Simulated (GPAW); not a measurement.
## BiSb (puckered monolayer): changed settings of a GW run in GPAW

Aim: change inputs of a GW run on BiSb (puckered monolayer) and see what moves.

Main program and level: GPAW 26.7.0; LDA and many-body steps on it, plane waves.

## Step 1: Starting point

The cell holds 4 atoms: 2 Sb and 2 Bi. Its edges and angles: a = 4.710 Å, b = 4.397 Å, c = 13.700 Å, α = 90.0°, β = 90.0°, γ = 90.0°. Vacuum lies along c.

As a file:

```xyz
4
Lattice="4.7098 0.0000 0.0000 0.0000 4.3972 0.0000 0.0000 0.0000 13.7000" Properties=species:S:1:pos:R:3
Sb    0.1698    0.0000    8.2307
Bi    2.1572    2.1986    8.3214
Bi    2.5526    2.1986    5.3786
Sb    4.5400    0.0000    5.4693
```

The structure was relaxed with LDA. The runs that relaxed it are not among those shown. Spin-orbit coupling is left out unless a step names it.

## Step 2: Base

This step: GPAW 26.7.0; G0W0 on LDA, plane waves, PAW.

G0W0 replaces the xc potential by the self-energy, built once from these orbitals. Only a window of levels is corrected, while the sums run over the empty bands that the input names.

Contents of run.py:

```python
import json
import numpy as np
from gpaw.mpi import world
from gpaw.response.g0w0 import G0W0

gw = G0W0('full.gpw',
    filename='gw',
    kpts=[0],
    bands=(28, 32),
    ecut=18,
    nbands=49,
    truncation='2D',
    integrate_gamma='sphere',
    q0_correction=True,
    frequencies={'type': 'nonlinear', 'domega0': 0.15, 'omega2': 15.0},
    eta=0.1,
    nblocksmax=True)
gw.calculate()
res = {mode: {k: v for k, v in r.items() if k != 'sigma_eskwn'}
       for mode, r in gw.all_results.items()}

if world.rank == 0:
    with open('result.json', 'w') as f:
        json.dump(res, f, default=lambda x: x.tolist())
```

Started as:

```bash
mpirun -n 8 gpaw python run.py
```

Numbers of over 12 decimals in the logs are rounded to 6 here.

The log of the run:

```text
Using integrator: PointIntegrator
NonLinearFrequencyDescriptor(from 0.000 to 38.882 eV, 126 points)
Nonperiodic BCs:  [False False  True]
Using integrator: PointIntegrator
NonLinearFrequencyDescriptor(from 0.000 to 38.882 eV, 126 points)
Nonperiodic BCs:  [False False  True]
Applying analytical 2D correction to W:
    Evaluating Gamma point contribution to W on a 23x25x1 grid
  ___  _ _ _
 |   || | | |
 | | || | | |
 |__ ||_____|
 |___|

BZ k-points: Symmetries present (total): 4

  [... matrices ...]
16 k-points: 4 x 4 x 1 Monkhorst-Pack grid + [1/8,1/8,0.000000]
9 k-points in the irreducible part of the Brillouin zone
       k-points in crystal coordinates                weights
   0:     0.00000000    0.00000000    0.00000000          1/16
   1:     0.00000000    0.25000000    0.00000000          2/16
   2:     0.00000000    0.50000000    0.00000000          1/16
   3:     0.25000000    0.00000000    0.00000000          2/16
   4:     0.25000000    0.25000000    0.00000000          4/16
   5:     0.25000000    0.50000000    0.00000000          2/16
   6:     0.50000000    0.00000000    0.00000000          1/16
   7:     0.50000000    0.25000000    0.00000000          2/16
   8:     0.50000000    0.50000000    0.00000000          1/16

Distributing spins, k-points and bands (1 x 1 x 4) over 2 processes
Number of blocks: 4

Quasi particle states:
k-points (IBZ indices): [0]
Band range: (28, 32)
  [... matrices ...]
Computational parameters:
Plane wave cut-off: 18 eV
Number of bands: 49
Coulomb cutoff: 2D
Broadening: 0.1 eV

fxc modes: GW
Kernel: RPA
Using full-frequency real axis integration
Summing all q:

Calculating screened Coulomb potential
2D Coulomb truncation
NonLinearFrequencyDescriptor(from 0.000 to 38.882 eV, 126 points)
Removing empty qpoint cache files...

Calculating chi0 body with:
    Ground state adapter containing:
    Number of spins: 1
    Number of kpoints: 16
    Number of irreducible kpoints: 9
    Number of completely occupied states: 30
    Number of partially occupied states: 30
    Occupied states memory: 18.45703125 M / cpu

    Linear response parametrization:
    q_c: [0.0, 0.0, 0.0]
    Number of frequency points: 126
    Planewave cutoff: 18.0
    Number of bands: 49
    Number of planewaves: 57
    Broadening (eta): 0.1
    comm.size: 8
    kncomm.size: 2
    blockcomm.size: 4

    Memory estimate of potentially large arrays:
        chi0_wGG: 1.561638 M / cpu
Integrating chi0 body.

Symmetries of q_c:
    Direct symmetries (Uq -> q): 4
    Indirect symmetries (TUq -> q): 0
In total 4 allowed symmetries.

  [... matrices ...]
9 groups of equivalent kpoints. 43.75% reduction.

Integral kind: spectral function
Integrating chi0 head and wings.

Symmetries of q_c:
    Direct symmetries (Uq -> q): 4
    Indirect symmetries (TUq -> q): 0
In total 4 allowed symmetries.

  [... matrices ...]
9 groups of equivalent kpoints. 43.75% reduction.

Integral kind: spectral function wings

Calculating chi0 body with:
    Ground state adapter containing:
    Number of spins: 1
    Number of kpoints: 16
    Number of irreducible kpoints: 9
    Number of completely occupied states: 30
    Number of partially occupied states: 30
    Occupied states memory: 18.45703125 M / cpu

    Linear response parametrization:
[... the further q-points ...]

Results:
f:      Occupation numbers
eps:     KS-eigenvalues [eV]
vxc:     KS vxc [eV]
exx:     Exact exchange [eV]
sigma:   Self-energies [eV]
dsigma:  Self-energy derivatives
Z:       Renormalization factors
qp:      QP-energies [eV]

k-point 0 (0): (0.000, 0.000, 0.000)                GW
band       f     eps     vxc     exx   sigma  dsigma       Z      qp
                                                                   GW
  28   1.000  -0.911 -13.356 -14.547   2.248  -0.450   0.690  -0.182
  29   1.000   0.499 -13.973 -14.715   1.856  -0.417   0.706   1.285
  30   0.000   0.800 -10.165  -6.806  -1.841  -0.391   0.719   1.890
  31   0.000   2.757 -10.745  -6.872  -2.191  -0.399   0.715   3.960
```

The job ended after 17 s (8 MPI ranks of Arm Neoverse V2, shared host; peak memory 2.7 GiB).

Numbers from this step:

```
G0W0 gap on the points computed              : 0.6051 eV
least direct G0W0 gap on the computed points : 0.6051 eV
Z at the valence top                         : 0.7056
Z at the conduction bottom                   : 0.7187
starting gap on the mesh                     : 0.3008 eV
k of the valence top                         : 0, 0, 0
k of the conduction bottom                   : 0, 0, 0
```

The gap on the mesh goes from 0.30 eV to 0.61 eV, a correction of +0.30 eV.

## Step 3: Unknown kernel

This step: G0W0 with a vertex from the B3LYP kernel on LDA, plane waves, PAW.

Edit run.py of step 2 so:

```diff
@@ -9,4 +9,4 @@
     bands=(28, 32),
-    ecut=18,
-    nbands=49,
+    ecut=24,
+    nbands=75,
     truncation='2D',
@@ -16,3 +16,4 @@
     eta=0.1,
-    nblocksmax=True)
+    nblocksmax=True,
+    xc='B3LYP')
 gw.calculate()
```

Started as:

```bash
mpirun -n 8 gpaw python run.py
```

The log of the run:

```text
Using integrator: PointIntegrator
NonLinearFrequencyDescriptor(from 0.000 to 46.717 eV, 137 points)
Nonperiodic BCs:  [False False  True]
Using integrator: PointIntegrator
NonLinearFrequencyDescriptor(from 0.000 to 46.717 eV, 137 points)
Nonperiodic BCs:  [False False  True]

--- the script ended with ---
AttributeError: 'XCFlags' object has no attribute 'xc'
```

Elapsed: 12 s, on 8 MPI ranks; peak memory 1.5 GiB.

The run stopped with an error after 12 s.

The program's words: AttributeError: 'XCFlags' object has no attribute 'xc'

The fault put into this input: unknown kernel.

## Step 4: The runs together

Times are wall times on 8 MPI ranks of Arm Neoverse V2, shared host, good to a factor of about two.

```csv
run,mesh,bands,screening cutoff (eV),DFT gap (eV),gap on the mesh (eV),direct (eV),time
base,4×4×1,49,18,0.301,0.605,0.605,17 s
```

## Step 5: What came out

```json
{
 "base": "0.605 eV",
 "known limits": "not at the basis limit; model gap, bands may invert with spin-orbit coupling; no spin-orbit coupling"
}
```

**Reading.** Bands and cutoff are finite, so the gap is not at the basis limit. The miss can reach some tenths of an eV and take either sign; the mesh is an error of its own. These stock PAW sets were not made for GW. In the G0W0 run levels were corrected at 1 k point alone, so a gap called «on the mesh» is the least over those, and an edge elsewhere would be missed. A denser mesh or path gives a starting gap of 0.22 eV: the GW mesh misses a band edge, so its gaps are not the fundamental one. Mesh or cutoff lie under what a gap needs, so these runs test behaviour and cost; their gaps are not to be quoted. Where an edge is built on 6p states of lead, bismuth or thallium, scalar-relativistic gaps usually stand too wide, by a few tenths to over one eV. With atoms this heavy and so narrow a gap, spin-orbit coupling can invert the bands. These scalar-relativistic gaps are then model values, not to be set against experiment, and a spin-orbit change taken from DFT can't simply be added.

[Paths, hosts, dates, memory and timing lines, banners, echoed tables and standing remarks are left out of the program output.]

[Logs are printed without paths, hosts, clocks, repeated set-up lines and the standing remarks that a program may print on its own settings, such as how far it seeks lower states.]

[Runs of the session that timed out or met a known fault of the program may be left out.]

[Hosts, paths, dates, database ids (printed as entryN), source tags and the programs' standing remarks are cut or masked in the printed files.]
